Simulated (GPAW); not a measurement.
## Be K ELNES/XANES of BePd (Pm-3m) from DFT

Aim: the near-edge shape at the Be K edge of BePd (Pm-3m), and what the core hole does to it.

Calculated with GPAW 26.7.0; X-ray absorption from dipole matrix elements to empty bands, plane-wave PAW LDA.

## (1) The structure

The structure is cubic, space group Pm-3m (No. 221). The conventional cell has a = 2.813 Å, b = 2.813 Å, c = 2.813 Å, α = 90.00°, β = 90.00°, γ = 90.00°. Pd has 8 Be at 2.44 Å nearest. Nearest to Be lie 8 Pd at 2.44 Å. Farther neighbours are not listed.

As a file:

```xyz
2
Lattice="2.8130 0.0000 0.0000 0.0000 2.8130 0.0000 0.0000 0.0000 2.8130" Properties=species:S:1:pos:R:3 pbc="T T T"
Pd    1.4065    1.4065    1.4065
Be    0.0000    0.0000    0.0000
```

## (2) Ground state of the crystal

The ground state comes first: it tells whether the system has a gap, which decides how the excited electron is treated.

The input, scf.py:

```python
import numpy as np
from ase import Atoms
from ase.parallel import parprint, paropen
from gpaw import GPAW, PW, FermiDirac, Mixer, MixerDif, setup_paths
from gpaw.test import gen
setup_paths.insert(0, '.')
gen('Be', name='nch1s', xcname='LDA', corehole=(1, 0, 0), write_xml=True)
from gpaw.mpi import world
world.barrier()

atoms = Atoms('PdBe',
    cell=[[2.813, 0, 0],
     [0, 2.813, 0],
     [0, 0, 2.813]],
    scaled_positions=[[0.5, 0.5, 0.5],
     [0, 0, 0]],
    pbc=True)
atoms.calc = calc = GPAW(legacy_gpaw=True, mode=PW(430, force_complex_dtype=True), xc='LDA', setups={1: 'nch1s'},
    kpts={'size': (9, 9, 9), 'gamma': True}, occupations=FermiDirac(0.05),
    charge=0, mixer=Mixer(0.1, 5, 50), maxiter=150,
    convergence={'density': 0.0001, 'eigenstates': 1e-6}, txt='scf.txt')
energy = atoms.get_potential_energy() + calc.get_reference_energy()
ef = calc.get_fermi_level()
out = dict(energy=energy, fermi=ef, forces=atoms.get_forces().tolist())
parprint(f'all-electron energy {energy:.4f} eV, Fermi level {ef:.4f} eV')
ev = np.array([[calc.get_eigenvalues(k, s) for k in range(len(calc.get_ibz_k_points()))] for s in range(calc.get_number_of_spins())])
out['homo'], out['lumo'], out['counts'] = ev[ev < ef].max(), ev[ev > ef].min(), sorted(set((ev < ef).sum((0, 2)).tolist()))
out['filled'] = (ev[:, 0] < ef).sum(1).tolist()
import json
with paropen('out.json', 'w') as f:
    json.dump(out, f)
```

On the command line:

```sh
> OMP_NUM_THREADS=1 mpirun -n 4 gpaw python scf.py
```

Numbers of over 12 decimals in the logs are rounded to 6 here.

What it wrote:

```text
Input parameters:
  convergence: {density: 0.0001,
                eigenstates: 1e-06}
  kpts: {gamma: True,
         size: (9, 9, 9)}
  maxiter: 150
  mixer: {backend: pulay,
          beta: 0.1,
          method: separate,
          nmaxold: 5,
          weight: 50}
  mode: {ecut: 430.0,
         force_complex_dtype: True,
         name: pw}
  occupations: {fixmagmom: False,
                name: fermi-dirac,
                width: 0.05}
  setups: {1: nch1s}

Initialize ...

[... PAW data sets ...]

Reference energy: -137491.266546  # eV

Spin-paired calculation

[... convergence settings ...]
Symmetries present (total): 48
  [... symmetry matrices ...]

729 k-points: 9 x 9 x 9 Monkhorst-Pack grid
35 k-points in the irreducible part of the Brillouin zone
       k-points in crystal coordinates                weights
   0:     0.00000000    0.00000000    0.00000000          1/729
   1:     0.11111111    0.00000000    0.00000000          6/729
   2:     0.11111111    0.11111111    0.00000000         12/729
   3:     0.11111111    0.11111111    0.11111111          8/729
   4:     0.22222222    0.00000000    0.00000000          6/729
   5:     0.22222222    0.11111111    0.00000000         24/729
   6:     0.22222222    0.11111111    0.11111111         24/729
   7:     0.22222222    0.22222222    0.00000000         12/729
   8:     0.22222222    0.22222222    0.11111111         24/729
   9:     0.22222222    0.22222222    0.22222222          8/729
          ...
  34:     0.44444444    0.44444444    0.44444444          8/729

Wave functions: Plane wave expansion
  Cutoff energy: 430.000 eV
  Number of coefficients (min, max): 445, 461
  Pulay-stress correction: 0.000000 eV/Ang^3 (de/decut=0.000000)
  Using FFTW library
  Wavefunction extrapolation:
    Improved wavefunction reuse through dual PAW basis

Occupation numbers: Fermi-Dirac:
  width: 0.0500  # eV

Eigensolver
   Davidson(niter=2)

Densities:
  Coarse grid: 14*14*14 grid
  Fine grid: 28*28*28 grid
  Total Charge: 0.000000

Density mixing:
  Method: separate
  Backend: pulay
  Linear mixing parameter: 0.1
  old densities: 5
  Width of damping distribution: 1.1
  Damping of long wavelength oscillations: 50

[... Hamiltonian set-up ...]
Number of atoms: 2
Number of atomic orbitals: 16
Number of bands in calculation: 15
Number of valence electrons: 18
Bands to converge: occupied

... initialized

Initializing position-dependent things.

Density initialized from atomic densities
Creating initial wave functions:
  15 bands from LCAO basis set

Positions:
   0 Pd     1.406500    1.406500    1.406500    ( 0.0000,  0.0000,  0.0000)
   1 Be     0.000000    0.000000    0.000000    ( 0.0000,  0.0000,  0.0000)

Unit cell:
           periodic     x           y           z      points  spacing
  1. axis:    yes    2.813000    0.000000    0.000000    14     0.2009
  2. axis:    yes    0.000000    2.813000    0.000000    14     0.2009
  3. axis:    yes    0.000000    0.000000    2.813000    14     0.2009

  Lengths:   2.813000   2.813000   2.813000
  Angles:   90.000000  90.000000  90.000000

Effective grid spacing dv^(1/3) = 0.2009

iter:   1   -14.179861
iter:   2   -12.037641   -1.36  -0.98
iter:   3   -10.739391   -0.71  -1.16
iter:   4   -10.713630   -3.13  -1.86
iter:   5   -10.685529   -2.41  -1.86
iter:   6   -10.655582   -2.74  -2.16
iter:   7   -10.656735   -4.23  -2.92
iter:   8   -10.655213c  -4.01  -2.74
iter:   9   -10.655225c  -4.61  -3.31
iter:  10   -10.655222c  -5.86  -3.37
iter:  11   -10.655204c  -4.95  -3.40
iter:  12   -10.655209c  -5.53  -3.78
iter:  13   -10.655201c  -6.49c -3.63
iter:  14   -10.655200c  -7.34c -4.02c

Converged after 14 iterations.

Dipole moment: (-0.000000, 0.000000, 0.000000) |e|*Ang

Energy contributions relative to reference atoms: (reference = -137491.266546)

Kinetic:         -2.329143
Potential:       -1.600112
External:        +0.000000
XC:              -6.618513
Entropy (-ST):   -0.007185
Local:           -0.103839
SIC:             +0.000000
--------------------------
Free energy:    -10.658792
Extrapolated:   -10.655200

Showing only first 2 kpts
 Kpt  Band  Eigenvalues  Occupancy
  0     7      7.27910    2.00000
  0     8      7.27910    2.00000
  0     9     14.89613    0.00000
  0    10     14.89613    0.00000

  1     7      7.05053    2.00000
  1     8      7.29600    2.00000
  1     9     14.05373    0.00000
  1    10     15.34237    0.00000

Fermi level: 9.67400

No gap
No difference between direct/indirect transitions

Forces in eV/Ang:
  0 Pd    0.00000    0.00000    0.00000
  1 Be   -0.00000   -0.00000    0.00000
Scalar-relativistic atomic LDA calculation for Be (Beryllium, Z=4)
Core hole in 1s state (1s occupation: 2.0)
300 radial gridpoints.
|------------------------------------------------|
|------------------------------------------------|
[... the atom generator's iteration count ...]

Energy contributions:
-------------------------
Kinetic:      +14.316614
XC:            -2.514724
Potential:    -26.251299
-------------------------
Total:        -14.449409

state      eigenvalue         ekin         rmax
-----------------------------------------------
1s^2.0 :    -3.856640     6.590816        0.269
2s^2.0 :    -0.205785     0.567491        2.042
2p^0.0 :    -0.077135     0.368156        2.282
-----------------------------------------------
(units: Bohr and Hartree)

Generating PAW setup
Kinetic energy of the core from tauc = 13.184401
Cutoffs:
rc(s)=1.500
rc(p)=1.500
rc(d)=1.500
rc(vbar)=1.350
rc(comp)=1.500
rc(nct)=1.500

Kinetic energy of the core states: 13.181632
Charge: 0.0
Core electrons: 2.0
Valence electrons: 2.0
Pseudo-core charge: 0.147398
Shape function alpha=4.444
Pseudo-electron charge 2.143853
state    eigenvalue         norm
--------------------------------
2s(2) :    -0.205785     0.998227
*s    :     0.794215
2p(0) :    -0.077135     0.989984
*p    :     0.922865
*d    :     0.000000
--------------------------------

Diagonalizing with gridspacing h=0.050

state   all-electron     PAW
-------------------------------
2s:      -0.205785    -0.205855
2p:      -0.077135    -0.077225
*d:                    0.040062
*f:                    0.071942
-------------------------------
all-electron energy -137501.9217 eV, Fermi level 9.6740 eV
```

Wall time 3.5 s (4 MPI ranks of AMD EPYC 9R14 (Zen 4), shared host); peak memory 0.16 GiB.

The mesh shows no gap, so the system is treated as a metal and the core electron is put at the Fermi level (neutral cell).

## (3) Spectrum without a core hole, Be atom 2

This cheap baseline ignores the attraction of the hole: it shows the absorber's empty states as they are in the ground state. The data set with a hole of occupation 0 only carries the core orbital.

The absorber has 8 Pd at 2.44 Å and 6 Be at 2.81 Å (cube and octahedron, as in bcc, site symmetry m-3m).

The input, xas.py:

```python
import numpy as np
from ase import Atoms
from ase.parallel import parprint, paropen
from gpaw import GPAW, PW, FermiDirac, Mixer, MixerDif, setup_paths
from gpaw.test import gen
setup_paths.insert(0, '.')
gen('Be', name='nch1s', xcname='LDA', corehole=(1, 0, 0), write_xml=True)
from gpaw.mpi import world
world.barrier()

atoms = Atoms('PdBe',
    cell=[[2.813, 0, 0],
     [0, 2.813, 0],
     [0, 0, 2.813]],
    scaled_positions=[[0.5, 0.5, 0.5],
     [0, 0, 0]],
    pbc=True)
atoms.calc = calc = GPAW(legacy_gpaw=True, mode=PW(430, force_complex_dtype=True), xc='LDA', setups={1: 'nch1s'},
    kpts={'size': (12, 12, 12), 'gamma': True}, occupations=FermiDirac(0.1),
    charge=0, mixer=Mixer(0.1, 5, 50), maxiter=150,
    convergence={'density': 0.0001, 'eigenstates': 1e-6}, txt='scf.txt')
energy = atoms.get_potential_energy() + calc.get_reference_energy()
ef = calc.get_fermi_level()
out = dict(energy=energy, fermi=ef, forces=atoms.get_forces().tolist())
parprint(f'all-electron energy {energy:.4f} eV, Fermi level {ef:.4f} eV')
ev = np.array([[calc.get_eigenvalues(k, s) for k in range(len(calc.get_ibz_k_points()))] for s in range(calc.get_number_of_spins())])
out['homo'], out['lumo'], out['counts'] = ev[ev < ef].max(), ev[ev > ef].min(), sorted(set((ev < ef).sum((0, 2)).tolist()))
out['filled'] = (ev[:, 0] < ef).sum(1).tolist()

from ase.units import Ha
from gpaw.xas import dipole_matrix_elements
nb = int(calc.get_number_of_electrons() / 2) + 22
top = nb
nscf = calc.fixed_density(kpts={'size': (11, 11, 11), 'gamma': True},
    convergence={'eigenstates': 1.0}, txt='nscf.txt')
nscf.diagonalize_full_hamiltonian(nbands=nb)
cell = atoms.cell.array
ops = [cell.T @ U.T @ np.linalg.inv(cell.T) for U in nscf.wfs.kd.symmetry.op_scc]
E = np.arange(-25, 34, 0.1)
fwhm = np.interp(E, [4, 25], [0.9, 3.5])
Y, X, zero, highest = 0, 0, 1e9, 1e9
for spin in range(nscf.get_number_of_spins()):
    wfs = nscf.wfs
    mine = wfs.bd.get_slice()  # this rank's bands
    A = dipole_matrix_elements(wfs.setups[1])
    eps = np.zeros((wfs.kd.nibzkpts, nb))
    d = np.zeros((3, A.shape[1], wfs.kd.nibzkpts, nb), complex)
    for kpt in wfs.kpt_u:
        if kpt.s == spin and 1 in kpt.P_ani:
            eps[kpt.k, mine] = kpt.eps_n * Ha
            d[:, :, kpt.k, mine] = (kpt.weight * wfs.nspins / 2) ** 0.5 * np.inner(A, kpt.P_ani[1])
    world.sum(eps)
    world.sum(d)
    T = np.einsum('amkn,bmkn->abkn', d, d.conj()).real
    T = sum(np.einsum('ai,ijkn,bj->abkn', R, T, R) for R in ops) / len(ops)
    empty = eps > ef
    zero, highest = min(zero, eps[empty].min()), min(highest, eps[:, top - 1].min())
    lines = [(eps, T, empty)] if spin == 0 else lines + [(eps, T, empty)]
for eps, T, empty in lines:
    f = np.einsum('aakn->akn', T).reshape(3, -1)
    x = eps.ravel() - zero
    w = np.interp(x, E, fwhm) / 2.35482
    g = np.exp(-0.5 * ((E[:, None] - x) / w) ** 2) / (w * (2 * np.pi) ** 0.5)
    Y = Y + (f * empty.ravel()) @ g.T
    X = X + (f * ~empty.ravel()) @ g.T
out.update(E=E.round(2).tolist(), xas=Y.tolist(), xes=X.tolist(), zero=zero, valid=highest - zero, nk=len(eps), nb=nb)
for i in range(0, len(E), 10):
    parprint(f'{E[i]:7.2f}', *(f'{v:10.3e}' for v in Y[:, i]))
import json
with paropen('out.json', 'w') as f:
    json.dump(out, f)
```

On the command line:

```sh
> OMP_NUM_THREADS=1 mpirun -n 4 gpaw python xas.py
```

What it wrote:

```text
Input parameters:
  convergence: {density: 0.0001,
                eigenstates: 1e-06}
  kpts: {gamma: True,
         size: (12, 12, 12)}
  maxiter: 150
  mixer: {backend: pulay,
          beta: 0.1,
          method: separate,
          nmaxold: 5,
          weight: 50}
  mode: {ecut: 430.0,
         force_complex_dtype: True,
         name: pw}
  occupations: {fixmagmom: False,
                name: fermi-dirac,
[...]
*p    :     0.922865
*d    :     0.000000
--------------------------------

Diagonalizing with gridspacing h=0.050

state   all-electron     PAW
-------------------------------
2s:      -0.205785    -0.205855
2p:      -0.077135    -0.077225
*d:                    0.040062
*f:                    0.071942
-------------------------------
all-electron energy -137501.9241 eV, Fermi level 9.5887 eV
[...]
32.00  8.590e-04  8.590e-04  8.590e-04
  33.00  8.625e-04  8.625e-04  8.625e-04
[key lines of the parts left out:]
Converged after 12 iterations.
Dipole moment: (0.000000, 0.000000, 0.000000) |e|*Ang
Free energy:    -10.670495
Fermi level: 9.58871
```

The job ended after 6 s (4 MPI ranks; peak memory 0.2 GiB; 23 s of CPU time).

The Be K spectrum, Be atom 2, no core hole (energy from the lowest empty level; intensity scaled to a mean of 1 over the first 20 eV):

```csv
E (eV),intensity
-2.0,0.00
-1.5,0.00
-1.0,0.00
-0.5,0.08
0.0,0.34
0.5,0.53
1.0,0.60
1.5,0.54
2.0,0.61
2.5,0.54
3.0,0.46
3.5,0.48
4.0,0.33
4.5,0.33
5.0,0.61
5.5,1.08
6.0,1.45
6.5,1.77
7.0,2.18
7.5,2.49
8.0,2.70
8.5,2.74
9.0,2.38
9.5,1.68
10.0,1.04
10.5,0.69
11.0,0.56
11.5,0.52
12.0,0.53
12.5,0.55
13.0,0.59
13.5,0.64
14.0,0.69
14.5,0.76
15.0,0.85
15.5,0.93
16.0,0.98
16.5,1.00
17.0,1.01
17.5,1.00
18.0,0.96
18.5,0.91
19.0,0.85
19.5,0.79
20.0,0.75
20.5,0.71
21.0,0.70
21.5,0.68
22.0,0.68
22.5,0.67
23.0,0.67
23.5,0.67
24.0,0.66
24.5,0.66
25.0,0.67
25.5,0.69
26.0,0.74
26.5,0.80
27.0,0.87
27.5,0.94
28.0,0.98
28.5,1.00
29.0,0.98
29.5,0.93
30.0,0.86
30.5,0.80
31.0,0.74
31.5,0.71
32.0,0.69
```

Main maxima below 24 eV (height): 1.0 eV (0.60), 2.1 eV (0.62), 8.3 eV (2.76) and 16.9 eV (1.01). A K edge sees empty p states on the absorber.

The same matrix elements for filled bands give the Be K emission of Be atom 2 (ground-state approximation; energy from the lowest empty level, largest value 1):

```csv
E (eV),emission
-24.00,0.00
-23.25,0.00
-22.50,0.00
-21.75,0.00
-21.00,0.00
-20.25,0.00
-19.50,0.00
-18.75,0.00
-18.00,0.00
-17.25,0.00
-16.50,0.00
-15.75,0.00
-15.00,0.00
-14.25,0.00
-13.50,0.00
-12.75,0.00
-12.00,0.00
-11.25,0.00
-10.50,0.00
-9.75,0.00
-9.00,0.02
-8.25,0.06
-7.50,0.16
-6.75,0.42
-6.00,0.58
-5.25,0.98
-4.50,0.68
-3.75,0.63
-3.00,0.56
-2.25,0.46
-1.50,0.33
-0.75,0.27
0.00,0.18
0.75,0.01
1.50,0.00
2.25,0.00
3.00,0.00
```

Emission maxima: -5.2 eV (1.00).

## (4) Reference energy of the supercell

The photon energy needs a difference of total energies, so the cell and mesh of the coming hole run are first run without a hole.

Changes to scf.py since step 2:

```diff
@@ -10,11 +10,25 @@
 
-atoms = Atoms('PdBe',
-    cell=[[2.813, 0, 0],
-     [0, 2.813, 0],
-     [0, 0, 2.813]],
-    scaled_positions=[[0.5, 0.5, 0.5],
-     [0, 0, 0]],
+atoms = Atoms('Pd8Be8',
+    cell=[[5.626, 0, 0],
+     [0, 5.626, 0],
+     [0, 0, 5.626]],
+    scaled_positions=[[0.25, 0.25, 0.25],
+     [0.25, 0.25, 0.75],
+     [0.25, 0.75, 0.25],
+     [0.75, 0.25, 0.25],
+     [0.25, 0.75, 0.75],
+     [0.75, 0.25, 0.75],
+     [0.75, 0.75, 0.25],
+     [0.75, 0.75, 0.75],
+     [0, 0, 0],
+     [0, 0, 0.5],
+     [0, 0.5, 0],
+     [0.5, 0, 0],
+     [0, 0.5, 0.5],
+     [0.5, 0, 0.5],
+     [0.5, 0.5, 0],
+     [0.5, 0.5, 0.5]],
     pbc=True)
-atoms.calc = calc = GPAW(legacy_gpaw=True, mode=PW(430, force_complex_dtype=True), xc='LDA', setups={1: 'nch1s'},
-    kpts={'size': (9, 9, 9), 'gamma': True}, occupations=FermiDirac(0.05),
+atoms.calc = calc = GPAW(legacy_gpaw=True, mode=PW(430, force_complex_dtype=True), xc='LDA', setups={8: 'nch1s'},
+    kpts={'size': (5, 5, 5), 'gamma': True}, occupations=FermiDirac(0.1),
     charge=0, mixer=Mixer(0.1, 5, 50), maxiter=150,
```

On the command line:

```sh
> OMP_NUM_THREADS=1 mpirun -n 4 gpaw python scf.py
```

What it wrote:

```text
Input parameters:
  convergence: {density: 0.0001,
                eigenstates: 1e-06}
  kpts: {gamma: True,
         size: (5, 5, 5)}
  maxiter: 150
  mixer: {backend: pulay,
          beta: 0.1,
          method: separate,
          nmaxold: 5,
          weight: 50}
  mode: {ecut: 430.0,
         force_complex_dtype: True,
         name: pw}
  occupations: {fixmagmom: False,
                name: fermi-dirac,
[...]
2s(2) :    -0.205785     0.998227
*s    :     0.794215
2p(0) :    -0.077135     0.989984
*p    :     0.922865
*d    :     0.000000
--------------------------------

Diagonalizing with gridspacing h=0.050

state   all-electron     PAW
-------------------------------
2s:      -0.205785    -0.205855
2p:      -0.077135    -0.077225
*d:                    0.040062
*f:                    0.071942
-------------------------------
all-electron energy -1100015.2388 eV, Fermi level 9.6081 eV
[key lines of the parts left out:]
Converged after 18 iterations.
Dipole moment: (0.000000, 0.000000, -0.000000) |e|*Ang
Free energy:    -85.189847
Fermi level: 9.60810
```

It took 22 s on 4 MPI ranks; peak memory 0.24 GiB.

Reference energy: -1100015.239 eV with the cores included.

(Continued in part 2 of 3.)

[Banner, clock and machine lines of the logs are left out without a mark of their own.]

[Logs are printed without paths, hosts, clocks, repeated set-up lines and the standing remarks that a program may print on its own settings, such as how far it seeks lower states.]

[Hosts, paths, dates, database ids (printed as entryN), source tags and the programs' standing remarks are cut or masked in the printed files.]

[Lists of maxima count a maximum above −3 eV only where it reaches 4 % of the highest in the window and stands out from its surroundings by 2 % of it (1.5 % where it reaches 55 %); shoulders and weaker maxima are passed over, and of the rest the first, up to two pre-edge ones and the few strongest are named.]
